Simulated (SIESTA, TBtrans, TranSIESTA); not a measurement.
# C3 chain between two Sb chains (relaxed at zero bias, lead layers held): electron transport, part 4 of 4

How does C3 chain between two Sb chains (relaxed at zero bias, lead layers held) carry current as the voltage rises? The current runs along the third cell vector; the first and last atoms are layers of the leads.

SIESTA 5.4.2, TranSIESTA 5.4.2 and TBtrans 5.4.2; PBEsol, numerical atomic orbitals (SZP), PseudoDojo norm-conserving files converted to PSML; Green functions with half-infinite leads (the session's first sound run).

So far, transmission at the Fermi level: step 5 (T(E) at 0 V, case first run) 2.00; step 7 (bias -0.3 V) 2.00; step 9 (bias -0.6 V) 1.98.

### Step 10. Self-consistent junction under bias, bias -0.9 V

This step: PBEsol, numerical atomic orbitals (SZP), PseudoDojo norm-conserving files converted to PSML; open system by non-equilibrium Green functions (TranSIESTA 5.4.2).

The bias moves on to -0.9 V from the last converged density.

The input, DEV.fdf:

```
SystemLabel DEV
NumberOfAtoms 13
NumberOfSpecies 2
%block ChemicalSpeciesLabel
  1 51 Sb
  2 6 C
%endblock ChemicalSpeciesLabel
LatticeConstant 1.0 Ang
%block LatticeVectors
  9.000000 0.000000 0.000000
  0.000000 9.000000 0.000000
  0.000000 0.000000 31.260000
%endblock LatticeVectors
AtomicCoordinatesFormat Ang
%block AtomicCoordinatesAndAtomicSpecies
  4.500000 4.500000 1.375000 1
  4.500000 4.500000 4.125000 1
  4.500000 4.500000 6.875000 1
  4.500000 4.500000 9.486083 1
  4.500000 4.500000 12.366490 1
  4.500000 4.500000 14.315277 2
  4.500000 4.500000 15.621592 2
  4.500000 4.500000 16.928646 2
  4.500000 4.500000 18.876703 1
  4.500000 4.500000 21.772519 1
  4.500000 4.500000 24.385000 1
  4.500000 4.500000 27.135000 1
  4.500000 4.500000 29.885000 1
%endblock AtomicCoordinatesAndAtomicSpecies
XC.Functional GGA
XC.Authors PBEsol
PAO.BasisSize SZP
PAO.EnergyShift 0.01 Ry
PAO.SplitNorm 0.15
Mesh.Cutoff 250 Ry
ElectronicTemperature 300 K
Spin non-polarized
MaxSCFIterations 120
SCF.MustConverge true
SCF.DM.Tolerance 0.002
SCF.H.Tolerance 0.03 eV
TS.SCF.DM.Tolerance 0.0001
TS.SCF.H.Tolerance 3.675e-04 Ry
SCF.Mixer.Method Pulay
SCF.Mixer.Weight 0.1
SCF.Mixer.History 4
WriteMullikenPop 1
%block kgrid.MonkhorstPack
  1 0 0 0.0
  0 1 0 0.0
  0 0 5 0.0
%endblock kgrid.MonkhorstPack
%block TS.Elecs
  Left
  Right
%endblock TS.Elecs
%block TS.Elec.Left
  HS ELEC.TSHS
  DM-init bulk
  chemical-potential Left
  semi-inf-direction -A3
  electrode-position 1
  bulk true
  Eta 0.0001 eV
  Out-of-core true
  tbt.Out-of-core false
%endblock TS.Elec.Left
%block TS.Elec.Right
  HS ELEC.TSHS
  DM-init bulk
  chemical-potential Right
  semi-inf-direction +A3
  electrode-position end -1
  bulk true
  Eta 0.0001 eV
  Out-of-core true
  tbt.Out-of-core false
%endblock TS.Elec.Right
%block TS.ChemPots
  Left
  Right
%endblock TS.ChemPots
%block TS.ChemPot.Left
  mu V/2
  contour.eq
    begin
      C-Left
      T-Left
    end
%endblock TS.ChemPot.Left
%block TS.Contour.C-Left
  part circle
  from -50.0 eV + V/2 to -10 kT + V/2
  points 25
  method g-legendre
%endblock TS.Contour.C-Left
%block TS.Contour.T-Left
  part tail
  from prev to inf
  points 10
  method g-fermi
%endblock TS.Contour.T-Left
%block TS.ChemPot.Right
  mu -V/2
  contour.eq
    begin
      C-Right
      T-Right
    end
%endblock TS.ChemPot.Right
%block TS.Contour.C-Right
  part circle
  from -50.0 eV - V/2 to -10 kT - V/2
  points 25
  method g-legendre
%endblock TS.Contour.C-Right
%block TS.Contour.T-Right
  part tail
  from prev to inf
  points 10
  method g-fermi
%endblock TS.Contour.T-Right
TS.Elecs.Neglect.Principal true
TS.Contours.Eq.Pole 2.5 eV
%block TS.Contours.nEq
  neq
%endblock TS.Contours.nEq
%block TS.Contour.nEq.neq
  part line
  from -|V|/2 - 5 kT to |V|/2 + 5 kT
  delta 0.02 eV
  method mid-rule
%endblock TS.Contour.nEq.neq
SaveElectrostaticPotential true
DM.UseSaveDM true
SolutionMethod transiesta
TS.Voltage -0.9 eV
TS.SCF.dQ.Converge false
TS.Contours.nEq.Eta 0.005 eV
```

Launch:

```
> OMP_NUM_THREADS=1 mpirun -n 2 siesta DEV.fdf > main.scf-0.9.out
```

Log:

```text
[...]
initatomlists: Number of atoms, orbitals, and projectors:     13   167   204
siesta: k-grid: Number of k-points = 3
ts: Voltage                                         =   -0.9000 Volts
Attempting to read DM, EDM from TSDE file... Succeeded...
InitMesh: MESH = 90 x 90 x 300 = 2430000
[...]
iscf     Eharris(eV)        E_KS(eV)     FreeEng(eV)     dDmax    Ef(eV) dHmax(eV)
[...]
ts-scf:    8   -30705.036258   -30705.035605   -30705.035605  0.000303 -4.580451  0.008991
ts-q:    71.003    44.132     0.992    44.132     0.986  0.112E+00
[...]
ts-q:    71.002    44.132     0.992    44.132     0.986  0.112E+00
ts-scf:   11   -30705.042217   -30705.042749   -30705.042749  0.000042 -4.580451  0.001535
[...]
SCF Convergence by DM+H criterion
max |DM_out - DM_in|         :     0.0000416630
max |H_out - H_in|      (eV) :     0.0015350050
     Q(TS) - Q(dev)          :     0.1121334325
SCF cycle converged after 11 iterations
Total charge                  [Q]  :    162.11213
Excess charge                [dQ]  :  1.12133E-01
siesta:         Total =  -25155.780665
siesta:         Fermi =      -4.580451
dhscf: Vacuum level (max, mean) =    0.830871    0.193217 eV
Job completed
```

It took 18 s on 2 MPI ranks of Arm Neoverse V1, shared host; peak memory 0.69 GiB.

The potential energy less that at 0 V, bias -0.9 V oscillates, so the rows of the table below give means over windows of 2 Å about each position, cut where the curve ends. Its maxima inside the range that stand out by 2 % of the span (Å: eV): 5.6: -0.347, 9.5: -0.176, 12.8: -0.0730, 17.3: 0.0265, 23.1: 0.383. Its minima: 7.7: -0.414, 10.3: -0.257, 13.9: -0.0961, 19.2: -0.0710, 24.9: 0.306.

Electrostatic, mean over the points within 1.5 Å of the atoms' projections. Table of potential energy less that at 0 V, bias -0.9 V by z; means over each step:

z (Å), potential energy less that at 0 V, bias -0.9 V (eV) and a bar from the least value:
```
        0     -0.438 
        2     -0.403 #
        4     -0.364 ###
        6     -0.354 ###
        8     -0.364 ###
       10     -0.216 ########
       12     -0.110 ###########
       14     -0.072 #############
       16     -0.032 ##############
       18     -0.017 ###############
       20      0.014 ################
       22      0.258 ########################
       24      0.340 ###########################
       26      0.322 ###########################
       28      0.369 ############################
       30      0.421 ##############################
```

The open region is not held to a fixed charge; it ends 0.11 electron over neutrality, which is much: levels can be shifted. Over a third of the bias falls in the electrode layers or within 2 Å of them; a longer scattering region was not tried.

### Step 11. Side by side

The series side by side:

```csv
bias (V),excess charge of the open region (e)
-0.9,0.112
-0.6,0.119
-0.3,0.122
```

The runs together. Table of potential energy less that at 0 V by z:

```csv
z (Å),-0.9 (eV),-0.6 (eV),-0.3 (eV)
0,-0.450,-0.300,-0.150
1,-0.426,-0.284,-0.142
2,-0.403,-0.268,-0.134
3,-0.381,-0.253,-0.126
4,-0.363,-0.240,-0.119
5,-0.349,-0.230,-0.114
6,-0.348,-0.229,-0.113
7,-0.383,-0.252,-0.125
8,-0.404,-0.266,-0.133
9,-0.219,-0.129,-0.0587
10,-0.231,-0.131,-0.0545
11,-0.195,-0.110,-0.0418
12,-0.0993,-0.0582,-0.0213
13,-0.0734,-0.0464,-0.0195
14,-0.0917,-0.0569,-0.0253
15,-0.0462,-0.0240,-0.00739
16,-0.0348,-0.0181,-0.00424
17,0.0109,0.0113,0.00976
18,-0.0166,0.00198,0.00816
19,-0.0692,-0.0300,-0.00455
20,-0.0261,-0.0131,0.00171
21,0.196,0.115,0.0538
22,0.224,0.131,0.0534
23,0.378,0.260,0.130
24,0.334,0.238,0.125
25,0.306,0.214,0.110
26,0.321,0.219,0.111
27,0.344,0.232,0.117
28,0.369,0.248,0.124
29,0.395,0.264,0.132
30,0.421,0.281,0.140
31,0.446,0.298,0.149
```

### Step 12. Transmission and current under bias, bias -0.9 V

This step: PBEsol, numerical atomic orbitals (SZP), PseudoDojo norm-conserving files converted to PSML; open system by non-equilibrium Green functions (TBtrans 5.4.2).

The input, TBT.fdf:

```
TS.Voltage -0.9 eV
%block TBT.k
  1 0 0 0.0
  0 1 0 0.0
  0 0 1 0.0
%endblock TBT.k
%block TBT.Contour.line
  from -2.0125 eV to 2.0125 eV
  delta 0.025 eV
  method mid-rule
%endblock TBT.Contour.line
TBT.T.Bulk true
TBT.DOS.Gf true
TBT.T.Eig 3
TBT.Elecs.Eta 0.0001 eV
TBT.DOS.A true
TBT.Current.Orb true
%include DEV.fdf
```

Launch:

```
> OMP_NUM_THREADS=1 mpirun -n 2 tbtrans TBT.fdf > main.tbt-0.9.out
```

Log:

```text
[set-up: chosen lines alone; mixer, timer, moment and ruler lines and repeats of a warning are left out throughout]
                           *  WELCOME TO TBtrans  *
reinit: Reading from file TBT.fdf
reinit: System Label: DEV
tbt: Number of transport k-points = 1
tbt: Electronic temperature (reference)             =  300.0000 K
tbt: Voltage                                        =   -0.9000 Volts
tbt:           >> Electrodes <<
tbt: >> Left
tbt:   Chemical shift                               =   -0.450000 eV
tbt:   Electronic temperature                       =  300.000000 K
[...]
tbt:   Electronic temperature                       =  300.000000 K
tbt:   Electrode self-energy imaginary Eta          =  0.1000E-03 eV
ts:              >> TBtrans contour <<
 Left principal cell is perfect!
 Right principal cell is perfect!
Region (7): [A]-device
  [ 4 -- 10 ]
  [ 1 -- 3 ]
  [ 4 -- 5 ]
  [ 11 -- 13 ]
  [ 9 -- 10 ]
Region (3): [TRI] device region
tbt: [memory] sum of electrode and sparse: 531.402 kB
tbt: Estimated file size of DEV.TBT.nc: 3.016 MB
[...]
Currents (ensure entire Fermi function window):
Left -> Right, V [V] / I [A]: -.900000     V / -.614611E-04 A
Left -> Right, V [V] / P [W]: -.900000     V / -.271321E-04 W
```

Elapsed: 1.6 s, on 2 MPI ranks; peak memory 0.19 GiB.

One spin; bias -0.9 V. Table of transmission by energy, zero at the mean Fermi level:

```csv
energy (eV),transmission
-2.000,0.0101
-1.900,0.0100
-1.800,0.00993
-1.700,0.00983
-1.600,0.00977
-1.500,0.00953
-1.400,0.00933
-1.300,0.00918
-1.200,0.00951
-1.125,1.24
-1.100,1.24
-1.000,1.10
-0.900,1.03
-0.800,1.03
-0.700,1.09
-0.600,1.21
-0.500,1.37
-0.400,1.58
-0.300,1.78
-0.200,1.94
-0.100,2.00
0.000,1.95
0.100,1.84
0.200,1.71
0.300,1.59
0.400,1.51
0.500,1.45
0.600,1.43
0.700,1.44
0.800,1.48
0.900,1.54
1.000,1.61
1.100,1.67
1.200,1.71
1.225,1.71
1.300,1.69
1.400,1.57
1.500,1.20
1.600,0.00622
1.700,0.00566
1.800,0.00549
1.900,0.00520
2.000,0.00499
```

The current is -123 μA for both spins, so I/V is 1.76 G0. TBtrans prints one spin, half of that.

### Step 13. Comparing the runs

The series side by side:

```csv
bias (V),"current (A, both spins)"
-0.9,-1.23e-4
-0.6,-8.65e-5
-0.3,-4.54e-5
```

The runs together. Table of transmission by energy, zero at the mean Fermi level:

```csv
energy (eV),-0.9,-0.6,-0.3
-2.000,0.0101,0.0103,0.0104
-1.800,0.00993,0.0101,0.0102
-1.600,0.00977,0.0101,0.0106
-1.400,0.00933,0.00966,0.996
-1.200,0.00951,1.02,0.935
-1.125,1.24,0.974,0.875
-1.000,1.10,0.903,0.820
-0.800,1.03,0.920,0.854
-0.600,1.21,1.11,1.04
-0.400,1.58,1.49,1.41
-0.200,1.94,1.90,1.85
-0.100,2.00,1.99,1.98
-0.075,2.00,2.00,1.99
-0.025,1.97,1.99,2.00
0.000,1.95,1.98,2.00
0.200,1.71,1.75,1.79
0.400,1.51,1.53,1.55
0.600,1.43,1.43,1.43
0.800,1.48,1.45,1.43
1.000,1.61,1.58,1.55
1.200,1.71,1.73,1.72
1.225,1.71,1.74,1.74
1.400,1.57,1.79,1.86
1.525,0.941,1.71,1.89
1.600,0.00622,1.57,1.88
1.800,0.00549,0.00622,1.53
2.000,0.00499,0.00526,0.00569
```

### Step 14. The I-V curve, case first run

This step: PBEsol, numerical atomic orbitals (SZP), PseudoDojo norm-conserving files converted to PSML; open system by non-equilibrium Green functions (SIESTA post-processed).

The currents of all voltages are gathered, beside the estimate that a fixed zero-bias T(E) would give.

Current through one cell, both spins against bias:

```csv
bias (V),self-consistent (μA),from the zero-bias transmission (μA)
0.000,0,0
-0.300,-45.4,-45.4
-0.600,-86.5,-86.6
-0.900,-123,-122
```

### Step 15. Self-consistent junction, 0 V: temperature = 100

This step: PBEsol, numerical atomic orbitals (SZP), PseudoDojo norm-conserving files converted to PSML; open system by non-equilibrium Green functions (TranSIESTA 5.4.2).

Changed here: temperature 100 K. The electronic temperature smooths the filling and the contour's poles. The electrode was run again at this level first.

DEV.fdf: that of step 10 with these lines changed.

```diff
@@ -35,5 +35,5 @@
 Mesh.Cutoff 250 Ry
-ElectronicTemperature 300 K
+ElectronicTemperature 100 K
 Spin non-polarized
-MaxSCFIterations 120
+MaxSCFIterations 200
 SCF.MustConverge true
@@ -42,6 +42,6 @@
 TS.SCF.DM.Tolerance 0.0001
-TS.SCF.H.Tolerance 3.675e-04 Ry
+TS.SCF.H.Tolerance 2.205e-04 Ry
 SCF.Mixer.Method Pulay
 SCF.Mixer.Weight 0.1
-SCF.Mixer.History 4
+SCF.Mixer.History 10
 WriteMullikenPop 1
@@ -136,3 +136,3 @@
 SolutionMethod transiesta
-TS.Voltage -0.9 eV
+TS.Voltage 0 eV
 TS.SCF.dQ.Converge false
```

Launch:

```
> OMP_NUM_THREADS=1 mpirun -n 2 siesta DEV.fdf > main.v0.scf0.out
```

Log:

```text
[...]
initatomlists: Number of atoms, orbitals, and projectors:     13   167   204
siesta: k-grid: Number of k-points = 3
ts: Voltage                                         =    0.0000 Volts
Attempting to read DM, EDM from TSDE file... Failed...
Attempting to read DM from file... Failed...
InitMesh: MESH = 90 x 90 x 300 = 2430000
[...]
iscf     Eharris(eV)        E_KS(eV)     FreeEng(eV)     dDmax    Ef(eV) dHmax(eV)
[...]
ts-scf:   10   -30705.321678   -30705.387597   -30705.387597  0.001355 -4.580233  0.028916
[...]
ts-q:    71.000    44.131     0.996    44.131     0.998  0.125E+00
ts-scf:   13   -30705.416980   -30705.421790   -30705.421790  0.000063 -4.580233  0.000301
[...]
SCF Convergence by DM+H criterion
max |DM_out - DM_in|         :     0.0000628815
max |H_out - H_in|      (eV) :     0.0003012908
     Q(TS) - Q(dev)          :     0.1247058164
SCF cycle converged after 13 iterations
Total charge                  [Q]  :    162.12471
Excess charge                [dQ]  :  1.24706E-01
siesta:         Total =  -25156.306517
siesta:         Fermi =      -4.580233
dhscf: Vacuum level (max, mean) =    0.867968    0.215652 eV
Job completed
```

Elapsed: 33 s, on 2 MPI ranks; peak memory 0.7 GiB.

This step gave:

| Item | Value |
| --- | --- |
| excess charge of the open region | 0.125 e |

The open region is not held to a fixed charge; it ends 0.12 electron over neutrality, which is much: levels can be shifted. The largest force on an atom between the electrode layers and over 3 Å from them is 1.1 eV/Å.

### Step 16. T(E) at 0 V: temperature = 100

This step: PBEsol, numerical atomic orbitals (SZP), PseudoDojo norm-conserving files converted to PSML; open system by non-equilibrium Green functions (TBtrans 5.4.2).

TBT.fdf: that of step 12 with these lines changed.

```diff
@@ -1,2 +1,2 @@
-TS.Voltage -0.9 eV
+TS.Voltage 0 eV
 %block TBT.k
```

Launch:

```
> OMP_NUM_THREADS=1 mpirun -n 2 tbtrans TBT.fdf > main.v0.tbt0.out
```

Log:

```text
[set-up: chosen lines alone; mixer, timer, moment and ruler lines and repeats of a warning are left out throughout]
                           *  WELCOME TO TBtrans  *
reinit: Reading from file TBT.fdf
reinit: System Label: DEV
tbt: Number of transport k-points = 1
tbt: Electronic temperature (reference)             =  100.0000 K
tbt: No applied bias
tbt:           >> Electrodes <<
tbt: >> Left
tbt:   Chemical shift                               =    0.000000 eV
tbt:   Electronic temperature                       =  100.000000 K
[...]
tbt:   Electronic temperature                       =  100.000000 K
tbt:   Electrode self-energy imaginary Eta          =  0.1000E-03 eV
ts:              >> TBtrans contour <<
 Left principal cell is perfect!
 Right principal cell is perfect!
Region (7): [A]-device
  [ 4 -- 10 ]
  [ 1 -- 3 ]
  [ 4 -- 5 ]
  [ 11 -- 13 ]
  [ 9 -- 10 ]
Region (3): [TRI] device region
tbt: [memory] sum of electrode and sparse: 531.402 kB
tbt: Estimated file size of DEV.TBT.nc: 3.016 MB
[...]
Currents (ensure entire Fermi function window):
Left -> Right, V [V] / I [A]:  0.00000     V /  0.00000     A
Left -> Right, V [V] / P [W]:  0.00000     V /  0.00000     W
```

Elapsed: 1.6 s, on 2 MPI ranks; peak memory 0.19 GiB.

This step gave:

| Property | Result |
| --- | --- |
| transmission at the Fermi level | 2.003 |

One spin. Table of transmission by energy, zero at the Fermi level:

```csv
energy (eV),transmission
-2.000,0.0105
-1.800,0.0102
-1.600,0.0187
-1.475,1.25
-1.400,1.19
-1.200,0.927
-1.000,0.803
-0.800,0.833
-0.600,1.02
-0.400,1.38
-0.200,1.82
-0.025,2.01
0.000,2.00
0.200,1.81
0.400,1.56
0.600,1.43
0.800,1.42
1.000,1.53
1.200,1.70
1.400,1.87
1.600,1.95
1.675,1.96
1.800,1.92
2.000,0.274
```

The largest eigenchannels at the Fermi level pass 1.00 and 1.00.

### Step 17. The I-V curve, case temperature 100 K

This step: PBEsol, numerical atomic orbitals (SZP), PseudoDojo norm-conserving files converted to PSML; open system by non-equilibrium Green functions (SIESTA post-processed).

Table of current through one cell, both spins by bias:

```csv
bias (V),self-consistent (μA),from the zero-bias transmission (μA)
0.000,0,0
-0.300,-45.5,-45.6
-0.600,-86.7,-86.8
```

### Step 18. What came out

| Quantity | Value |
| --- | --- |
| conductance, first run | 1.99 G₀ |
| largest force component left on a free atom in the relaxation shown, at its settings | 0.0121 eV/Å |
| current at -0.9 V, first run | -123 μA |
| current at -0.6 V, temperature 100 K | -86.7 μA |

**Reading.** The junction conducts 1.99 G0 at zero bias and carries -123 μA at -0.9 V. In the case first run the junction passes 66 % of what the lead's channels allow. At -0.9 V the self-consistent current is 1.0 times what the zero-bias transmission gives. The open region's charge is off by over 0.1 electron in 5 of the runs shown, so levels there can be shifted. The leads are evenly spaced chains of single atoms, an idealisation: real ones can dimerise or buckle, and some carry moments. Of the session's 19 records, 5 are not shown: repeated electrode runs and relaxations, cycles of the same form as earlier ones, some side tests of settings, or summaries that rest on unsound runs.

[Logs are printed without paths, hosts, clocks, repeated set-up lines and the standing remarks that a program may print on its own settings, such as how far it seeks lower states.]

[Hosts, paths, dates, database ids (printed as entryN), source tags and the programs' standing remarks are cut or masked in the printed files.]

[The hand estimate by Mott's formula is printed only where it lies within 25 % of the full integral.]
